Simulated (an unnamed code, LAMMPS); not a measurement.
# Glassy B2O3 (130 atoms) in motion, part 2 of 3

Wanted: a short trajectory of glassy B2O3 (130 atoms) with its pair distributions.

unnamed code; Kohn-Sham DFT, revPBE, PAW (set soft_2), plane waves.

The cell: 52 B and 78 O. The quench rate of 10 K/ps far exceeds what a furnace or splat quench reaches. The starting topology of bonds comes from the classical model. Sampling is at Γ alone, for a cell whose shortest periodic width is 12 Å.

So far. Step 3 (Single point at the start): The r.m.s. force component of 0.88 eV/Å sets the starting point.

## (4) Dynamics started at 300 K

Without a thermostat the total energy must stay constant, which tests forces and time step. The time step is 1.0 fs.

input.yaml

```yaml
crystal:
  lattice:
    - [11.8637, 0.0, 0.0]
    - [0.0, 11.8637, 0.0]
    - [0.0, 0.0, 11.8637]
  atoms:
    [... the 130 atom lines of step 3 ...]
kpoints:
  mp_grid: { grid: [1, 1, 1] }
hamiltonian:
  xc: revpbe
scf:
  occupations: { method: fixed }
output:
  forces: true
md:
  timestep: 1.0
  n_steps: 198
  ensemble: nve
  temperature: 300
  initial_velocities: maxwell_boltzmann
  seed: 538
```

Started as:

```
$ dft run input.yaml --threads 4 --pin off --max-ram 8192MiB --backend cpu --events-out ev --progress --plain --runs-dir out
```

Numbers of over 12 decimals in the logs are rounded to 6 here.

Output:

```text
Warning: md: disabling space-group detection — thermal motion breaks the input geometry's symmetry, so no spatial operation reduces the k-mesh or symmetrises the density; time reversal is kept, so that k and −k are solved as one point where they differ and the mesh holds both, and exact exchange and, on two spinor components, a DFT+U term hold to it where the run has them: [...]
[...]
Crystal: 130 atoms, lattice volume = 1669.785 Å³
Basis set: ecut = 420 eV, 32675 PW (Γ), exchange–correlation on 160×160×160 points (8 copies of the dense FFT grid, shifted against one another)
Bands: 442, of which v1, the nominal top of the filled ones, is band 312 counted from 1 (311 counted from 0)
Symmetry: 1 space group operations
k-points: 1
[...]
SCF iter   1: F=—  HF=-52604.821952 eV  |F-HF|=—  |Δ(HF+E_count)|=         —  Δρ=3.83e-3  dr2=1.65e-1  ethr=1.77e-3  ⟨swp⟩=5.0  Hψ=1426  notcnv=0  defer=127
[...]
SCF iter   9: F=-52604.885070 eV  HF=-52604.885070 eV  |F-HF|=2.23e-8  |Δ(HF+E_count)|=   9.49e-8  Δρ=1.21e-6  dr2=2.27e-8  ethr=1.60e-11  ⟨swp⟩=2.0  Hψ=1286  notcnv=0
SCF 1 converged in 9 iterations: F = -52604.885070 eV  dr2 = 2.27e-8
[...]
md step     0: t =     0.00 fs  T =   300.0 K  F+E_penalty+E_count = -52604.88507025 eV  E_kin = 5.002362 eV  conserved = -52599.88270829 eV  (9 SCF iters)
[... from here on, the SCF cycles and remarks between the steps are left out ...]
md step     1: t =     1.00 fs  T =   303.3 K  F+E_penalty+E_count = -52604.94005310 eV  E_kin = 5.057116 eV  conserved = -52599.88293693 eV  (8 SCF iters)
md step     2: t =     2.00 fs  T =   307.6 K  F+E_penalty+E_count = -52605.01208402 eV  E_kin = 5.129550 eV  conserved = -52599.88253375 eV  (8 SCF iters)
md step     3: t =     3.00 fs  T =   313.4 K  F+E_penalty+E_count = -52605.10783740 eV  E_kin = 5.226166 eV  conserved = -52599.88167162 eV  (8 SCF iters)
md step     4: t =     4.00 fs  T =   321.5 K  F+E_penalty+E_count = -52605.24121882 eV  E_kin = 5.360500 eV  conserved = -52599.88071922 eV  (8 SCF iters)
md step     5: t =     5.00 fs  T =   332.7 K  F+E_penalty+E_count = -52605.42756666 eV  E_kin = 5.547417 eV  conserved = -52599.88015005 eV  (5 SCF iters)
md step     6: t =     6.00 fs  T =   347.6 K  F+E_penalty+E_count = -52605.67633420 eV  E_kin = 5.795949 eV  conserved = -52599.88038565 eV  (4 SCF iters)
md step     7: t =     7.00 fs  T =   366.0 K  F+E_penalty+E_count = -52605.98459111 eV  E_kin = 6.102964 eV  conserved = -52599.88162666 eV  (4 SCF iters)
md step     8: t =     8.00 fs  T =   386.8 K  F+E_penalty+E_count = -52606.33388572 eV  E_kin = 6.450137 eV  conserved = -52599.88374856 eV  (3 SCF iters)
md step     9: t =     9.00 fs  T =   408.2 K  F+E_penalty+E_count = -52606.69213677 eV  E_kin = 6.805817 eV  conserved = -52599.88631943 eV  (3 SCF iters)
md step    10: t =    10.00 fs  T =   427.7 K  F+E_penalty+E_count = -52607.02026442 eV  E_kin = 7.131516 eV  conserved = -52599.88874830 eV  (9 SCF iters)
md step    11: t =    11.00 fs  T =   443.2 K  F+E_penalty+E_count = -52607.28115624 eV  E_kin = 7.390643 eV  conserved = -52599.89051353 eV  (4 SCF iters)
md step    12: t =    12.00 fs  T =   453.2 K  F+E_penalty+E_count = -52607.44772682 eV  E_kin = 7.556408 eV  conserved = -52599.89131843 eV  (4 SCF iters)
md step    13: t =    13.00 fs  T =   456.8 K  F+E_penalty+E_count = -52607.50791769 eV  E_kin = 7.616861 eV  conserved = -52599.89105716 eV  (4 SCF iters)
md step    14: t =    14.00 fs  T =   454.4 K  F+E_penalty+E_count = -52607.46645743 eV  E_kin = 7.576689 eV  conserved = -52599.88976793 eV  (4 SCF iters)
md step    15: t =    15.00 fs  T =   447.2 K  F+E_penalty+E_count = -52607.34428345 eV  E_kin = 7.456668 eV  conserved = -52599.88761518 eV  (4 SCF iters)
md step    16: t =    16.00 fs  T =   437.3 K  F+E_penalty+E_count = -52607.17600713 eV  E_kin = 7.291107 eV  conserved = -52599.88490006 eV  (4 SCF iters)
md step    17: t =    17.00 fs  T =   427.2 K  F+E_penalty+E_count = -52607.00490988 eV  E_kin = 7.122806 eV  conserved = -52599.88210380 eV  (3 SCF iters)
md step    18: t =    18.00 fs  T =   419.5 K  F+E_penalty+E_count = -52606.87524851 eV  E_kin = 6.995434 eV  conserved = -52599.87981415 eV  (4 SCF iters)
md step    19: t =    19.00 fs  T =   416.5 K  F+E_penalty+E_count = -52606.82325159 eV  E_kin = 6.944732 eV  conserved = -52599.87851912 eV  (4 SCF iters)
md step    20: t =    20.00 fs  T =   419.3 K  F+E_penalty+E_count = -52606.86961110 eV  E_kin = 6.991185 eV  conserved = -52599.87842621 eV  (9 SCF iters)
md step    21: t =    21.00 fs  T =   428.0 K  F+E_penalty+E_count = -52607.01609888 eV  E_kin = 7.136667 eV  conserved = -52599.87943144 eV  (4 SCF iters)
md step    22: t =    22.00 fs  T =   441.7 K  F+E_penalty+E_count = -52607.24704191 eV  E_kin = 7.365827 eV  conserved = -52599.88121470 eV  (4 SCF iters)
md step    23: t =    23.00 fs  T =   458.8 K  F+E_penalty+E_count = -52607.53427337 eV  E_kin = 7.650893 eV  conserved = -52599.88338044 eV  (4 SCF iters)
[...]
md step   191: t =   191.00 fs  T =   608.4 K  F+E_penalty+E_count = -52610.02754795 eV  E_kin = 10.144014 eV  conserved = -52599.88353403 eV  (4 SCF iters)
md step   192: t =   192.00 fs  T =   605.3 K  F+E_penalty+E_count = -52609.97823062 eV  E_kin = 10.093398 eV  conserved = -52599.88483235 eV  (4 SCF iters)
md step   193: t =   193.00 fs  T =   603.5 K  F+E_penalty+E_count = -52609.94799446 eV  E_kin = 10.062375 eV  conserved = -52599.88561984 eV  (4 SCF iters)
md step   194: t =   194.00 fs  T =   602.0 K  F+E_penalty+E_count = -52609.92406374 eV  E_kin = 10.038422 eV  conserved = -52599.88564166 eV  (4 SCF iters)
md step   195: t =   195.00 fs  T =   600.9 K  F+E_penalty+E_count = -52609.90544923 eV  E_kin = 10.020419 eV  conserved = -52599.88503023 eV  (4 SCF iters)
md step   196: t =   196.00 fs  T =   600.7 K  F+E_penalty+E_count = -52609.90125483 eV  E_kin = 10.017116 eV  conserved = -52599.88413847 eV  (4 SCF iters)
md step   197: t =   197.00 fs  T =   602.2 K  F+E_penalty+E_count = -52609.92526656 eV  E_kin = 10.041883 eV  conserved = -52599.88338323 eV  (4 SCF iters)
md step   198: t =   198.00 fs  T =   606.1 K  F+E_penalty+E_count = -52609.98934570 eV  E_kin = 10.106216 eV  conserved = -52599.88312938 eV  (9 SCF iters)
SCF converged after 9 iterations
Free energy (F): -52609.989346 eV
[...]
Internal energy: -52609.989346 eV  (E = F + TS)
E sigma→0 (E₀):  -52609.989346 eV
Fermi energy:    0.568237 eV
[...]
--- Forces (eV/Å), atoms counted from 1 ---
  atom   1  B     -0.95579359    -2.30643767     0.41159551
  atom   2  B      0.47040167     0.48294400     0.36512722
  atom   3  B     -0.13569033    -1.83650551     1.56227009
  atom   4  B     -0.69971689    -0.47553979    -0.25022020
  atom   5  B     -1.43004979     1.39349291    -0.64258159
  atom   6  B      0.94474657     0.55225383    -1.29827389
  atom   7  B     -0.24300679    -0.01396349    -0.48314634
  atom   8  B      1.45868235    -0.16811242     0.74029949
  atom   9  B     -0.52451622     0.23988132    -0.59609828
  atom  10  B      1.60761992    -0.99113239    -0.22146050
  atom  11  B      0.20929659    -1.34790433    -0.14492800
  atom  12  B      0.14740372     0.53618505    -0.35276230
  atom  13  B     -0.94436293    -2.36351968     0.08787001
  atom  14  B     -2.10434610    -0.86615932     0.19664901
[...]
atom 129  O     -1.62503502     0.44392258     0.67343048
  atom 130  O      0.42930843     0.45546829     0.72991811
  max |Σ_I F_I| component: 5.01e-5 eV/Å
--- MD trajectory: 198 steps, t = 0.0 → 198.0 fs ---
  final state: T = 606.1 K   F+E_penalty+E_count = -52609.98934570 eV   E_kin = 10.106216 eV
  conserved energy: peak-to-peak 1.614e-2 eV (1.242e-4 eV/atom) over 198.0 fs
```

Elapsed: 38 min, on 4 threads of Arm Neoverse V1, shared host; peak memory 2 GiB; 2.5 h of CPU time.

The program notes that it switched symmetry off.

Rows from the run:

```
time (fs)  T (K)  potential (meV/atom)  conserved (meV/atom)
      0.0    300                   0.0                  0.00
     13.0    457                 -20.2                 -0.06
     26.0    510                 -27.0                 -0.04
     40.0    645                 -44.3                 -0.07
     53.0    687                 -49.7                 -0.06
     66.0    683                 -49.1                 -0.02
     79.0    773                 -60.7                 -0.05
     92.0    736                 -56.0                 -0.04
    106.0    737                 -56.1                 -0.06
    119.0    712                 -52.9                 -0.03
    132.0    769                 -60.3                 -0.08
    145.0    740                 -56.5                 -0.07
    158.0    736                 -56.0                 -0.06
    172.0    716                 -53.4                 -0.03
    185.0    684                 -49.3                 -0.05
    198.0    606                 -39.3                  0.00
```

Mean square displacement from the first frame to the last: B 1.2 Å², O 1.5 Å².

Table of mean square displacement by time lag:

| time lag (fs) | B (Å²) | O (Å²) |
| --- | --- | --- |
| 1.0 | 1.3e-4 | 1.1e-4 |
| 5.0 | 0.00304 | 0.00279 |
| 9.0 | 0.00902 | 0.00882 |
| 13.0 | 0.0166 | 0.0177 |
| 17.0 | 0.0245 | 0.0290 |
| 21.0 | 0.0326 | 0.0424 |
| 25.0 | 0.0413 | 0.0577 |
| 29.0 | 0.0509 | 0.0749 |
| 33.0 | 0.0615 | 0.0939 |
| 37.0 | 0.0729 | 0.114 |
| 41.0 | 0.0849 | 0.136 |
| 45.0 | 0.0980 | 0.160 |
| 50.0 | 0.117 | 0.192 |
| 54.0 | 0.135 | 0.219 |
| 58.0 | 0.155 | 0.248 |
| 62.0 | 0.177 | 0.279 |
| 66.0 | 0.200 | 0.311 |
| 70.0 | 0.223 | 0.344 |
| 74.0 | 0.247 | 0.378 |
| 78.0 | 0.271 | 0.413 |
| 82.0 | 0.296 | 0.449 |
| 86.0 | 0.321 | 0.486 |
| 90.0 | 0.348 | 0.524 |
| 94.0 | 0.375 | 0.563 |
| 99.0 | 0.410 | 0.613 |

Over the second half of 198 fs the temperature averages 706 K with swings of 41 K r.m.s. The conserved energy stays within 0.12 meV/atom, peak to peak. From first frame to last O has the largest mean square displacement, 1.5 Å² at the end; the farthest move is 2.27 Å. The mean temperature of 706 K lies well off the 300 K of the input: without a thermostat, the energy that the start releases heats the cell. The run spans 0.20 ps, too short for its means to be equilibrium values.

## (5) Local order late in the run

The g(r) is a mean over the second half; what follows it is taken at the last frame.

Bonds before and after, by the cutoffs listed below:

| pair | bonds before | bonds after | mean before (Å) | mean after (Å) | spread before (Å) | spread after (Å) |
| --- | --- | --- | --- | --- | --- | --- |
| O-B | 156 | 156 | 1.399 | 1.391 | 0.022 | 0.038 |

Density 1.8 g/cm³, 12.84 Å³ an atom.

Mean of 14 frames. Pair distribution functions g(r), in bins of 0.1 Å:

```
r (Å)  total   O-O    O-B   B-B
 1.15   0.00  0.00   0.00  0.00
 1.25   0.10  0.00   0.22  0.00
 1.35   8.89  0.00  18.50  0.00
 1.45   3.79  0.00   7.89  0.00
 1.55   0.02  0.00   0.05  0.00
 1.65   0.00  0.00   0.00  0.00
 1.75   0.00  0.00   0.00  0.00
 1.85   0.00  0.00   0.00  0.00
 1.95   0.00  0.00   0.00  0.00
 2.05   0.00  0.00   0.00  0.00
 2.15   0.01  0.04   0.00  0.00
 2.25   0.40  1.05   0.03  0.04
 2.35   2.19  5.61   0.03  0.95
 2.45   2.03  4.58   0.05  2.23
 2.55   0.92  0.72   0.06  3.93
 2.65   0.71  0.20   0.13  3.61
 2.75   0.36  0.30   0.22  0.91
 2.85   0.34  0.36   0.43  0.04
 2.95   0.51  0.47   0.68  0.06
 3.05   0.74  0.64   1.02  0.14
 3.15   0.84  0.69   1.14  0.30
 3.25   0.92  0.84   1.18  0.36
 3.35   0.90  0.73   1.18  0.39
 3.45   0.99  0.79   1.29  0.52
 3.55   1.15  0.84   1.59  0.54
 3.65   1.37  0.81   1.98  0.79
 3.75   1.26  0.80   1.73  0.93
 3.85   0.97  0.77   1.15  0.88
 3.95   0.89  0.83   0.82  1.23
 4.05   0.87  0.83   0.83  1.10
 4.15   0.94  1.00   0.83  1.14
 4.25   1.10  1.23   0.94  1.26
 4.35   1.10  1.20   0.88  1.54
 4.45   1.17  1.54   0.80  1.43
 4.55   1.21  1.54   0.93  1.32
 4.65   1.17  1.47   0.86  1.40
 4.75   1.10  1.22   0.93  1.32
 4.85   1.08  1.10   0.97  1.37
 4.95   1.08  0.97   1.07  1.35
 5.05   1.00  0.87   1.01  1.24
 5.15   0.97  0.92   1.03  0.91
 5.25   1.02  0.91   1.19  0.76
 5.35   0.99  0.98   1.11  0.65
 5.45   0.95  0.89   1.07  0.75
```

Bonds by pair of elements; cutoffs follow the first minimum of g(r), held within bounds set by covalent radii, and pairs that aren't listed don't count as bonded:

```csv
pair A-B,cutoff (Å),bonds,mean length (Å),spread (Å),shortest (Å),B about A,A about B
O-B,1.82,156,1.39,0.038,1.28,2,3
```

How many atoms have how many bonded neighbours:

```csv
element,mean,2,3
B,3,0,52
O,2,78,0
```

Bond angles, per cent of each kind in bins of 5°:

```csv
angle (°),O-B-O,B-O-B
105–110,3.9,0.0
110–115,11.5,1.3
115–120,39.1,9.0
120–125,30.8,7.7
125–130,11.5,10.3
130–135,2.6,17.9
135–140,0.6,23.1
140–145,0.0,11.5
145–150,0.0,6.4
150–155,0.0,6.4
155–160,0.0,5.1
160–165,0.0,0.0
165–170,0.0,1.3
```

Bond angles (no mean is given where the spread exceeds 20°):

```csv
angle,count,mean (°),spread (°)
O-B-O,156,120,5.4
B-O-B,78,136,11.4
```

Oxygen atoms by the number of network formers (Si, P, Ge, B, Al, As, Ga) bound to them:

```
network formers bound to O  O atoms  per cent
                         0        0         0
                         1        0         0
                         2       78       100
```

Network units: each former by its oxygen neighbours and how many of them bridge to another former:

```
former  O neighbours  bridging O  atoms
     B             3           3     52
```

Rings of the network by King's shortest-path rule, up to 12 atoms, one path for each pair of neighbours; H, halogens, alkali and alkaline-earth atoms are left out, and the last column divides by all other atoms, bonded or not:

| ring size (atoms) | rings | per network atom |
| --- | --- | --- |
| 8 | 2 | 0.015 |
| 10 | 1 | 0.008 |
| 12 | 2 | 0.015 |

For some of the pairs, g(r) has its first main peak near 2.4 Å (O-O), 1.4 Å (O-B) and 2.6 Å (B-B). By these cutoffs all B atoms have 3 and all O atoms have 2 bonded neighbours. The O-B-O angle averages 120° with a spread of 5°. 100 % of the oxygens bridge two formers (B) and 0 % are non-bridging. The commonest B unit has 3 oxygens, 3 of them shared with other formers (52 of 52 atoms). Rings of 8 and 12 atoms are the most common (40 % each of those counted); sizes run from 8 to 12, where the search stops.

(Continued in part 3 of 3.)

[Logs are printed without paths, hosts, clocks, repeated set-up lines and the standing remarks that a program may print on its own settings, such as how far it seeks lower states.]

[Hosts, paths, dates, database ids (printed as entryN), source tags and the programs' standing remarks are cut or masked in the printed files.]
